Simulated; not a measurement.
# KF (model cell, started as layered BN type): heat capacity C_V against temperature, fitted and tested on a withheld row

System: KF (model cell, started as layered BN type), 2 K and 2 F in the cell, space group P6_3/mmc. Cell as run: a = 4.549, b = 4.549, c = 5.373 Å, angles 90.0, 90.0, 120.0°, 4 atoms. From the study “KF (model cell, started as layered BN type): from the cell to its phonons”.

Method: DFT PBE, scalar-relativistic, plane waves, PAW; PAW set soft_1. Settings shared by all rows: cutoff 420 eV, 6×6×4 k-mesh, 3×3×2 q-mesh, fixed occupations, PAW set soft 1. The program's warnings: phonon interpolation lacks quadrupole term. Without the field, the optical modes at Γ span 91 to 195 cm⁻¹. With the macroscopic field of the longitudinal modes the top of the zone-centre spectrum lies at 298 cm⁻¹, against 195 cm⁻¹ without it. The starting cell was built on a prototype and not taken from a measurement, so the phase need not exist. These are harmonic frequencies at zero temperature: anharmonic shifts, linewidths and thermal expansion are left out.

Harmonic thermodynamic functions per atom, from the density of states. Interpolated from a 3×3×2 q mesh.

The table, with one value held back:

| temperature (K) | heat capacity C_V (J/mol-atom/K) |
| --- | --- |
| 0 | 0.00 |
| 50 | 7.69 |
| 100 | 16.72 |
| 200 | 22.32 |
| 300 | 23.71 |
| 400 | ? |
| 500 | 24.49 |
| 600 | 24.62 |
| 700 | 24.71 |
| 800 | 24.76 |
| 900 | 24.80 |
| 1000 | 24.83 |

Q: Fit the rows given and predict the heat capacity C_V at temperature = 400 K.

**Law.** At high temperature the harmonic heat capacity approaches 3R as C_V = 3R (1 − Θ²/20T² + b/T⁴), a parabola in 1/T², with Θ the second-moment Debye temperature. Only rows above 0.85 × 3R are used. In symbols, C_V = c0 + c1 w + c2 w², w = 10⁴/T², with heat capacity C_V in J/mol-atom/K.

**Fit.** Least squares on 8 rows gives c0 = 24.9425, c1 = -11.5704 and c2 = 4.3208.

| temperature (K) | w | computed | fit | computed − fit |
| --- | --- | --- | --- | --- |
| 200 | 0.25 | 22.32 | 22.320 | 0.000 |
| 300 | 0.11111 | 23.71 | 23.710 | 0.000 |
| 500 | 0.04 | 24.49 | 24.487 | 0.003 |
| 600 | 0.027778 | 24.62 | 24.624 | -0.004 |
| 700 | 0.020408 | 24.71 | 24.708 | 0.002 |
| 800 | 0.015625 | 24.76 | 24.763 | -0.003 |
| 900 | 0.012346 | 24.80 | 24.800 | 0.000 |
| 1000 | 0.01 | 24.83 | 24.827 | 0.003 |

The intercept, 24.94, stands against 3R = 24.94 J/(mol K). From the linear term, Θ = √(−20 × 10⁴ c1 / c0) = 305 K.

**Prediction.** At temperature = 400 K, w = 0.0625, so the law predicts 24.236 J/mol-atom/K. The computed value is 24.24 J/mol-atom/K, within one unit of its last digit of the prediction. The row lies between fitted rows, so this is an interpolation. The miss is of the size of the rounding of the printed values.

Measured cost: 64 s on 4 threads of Intel Xeon Platinum 8488C (Sapphire Rapids), shared host (DFPT phonons, PBE, KF, 4 atoms, k-mesh 6×6×4, cutoff 420 eV, q-mesh 3×3×2).

[Hosts, paths, dates, database ids (printed as entryN), source tags and the programs' standing remarks are cut or masked in the printed files.]
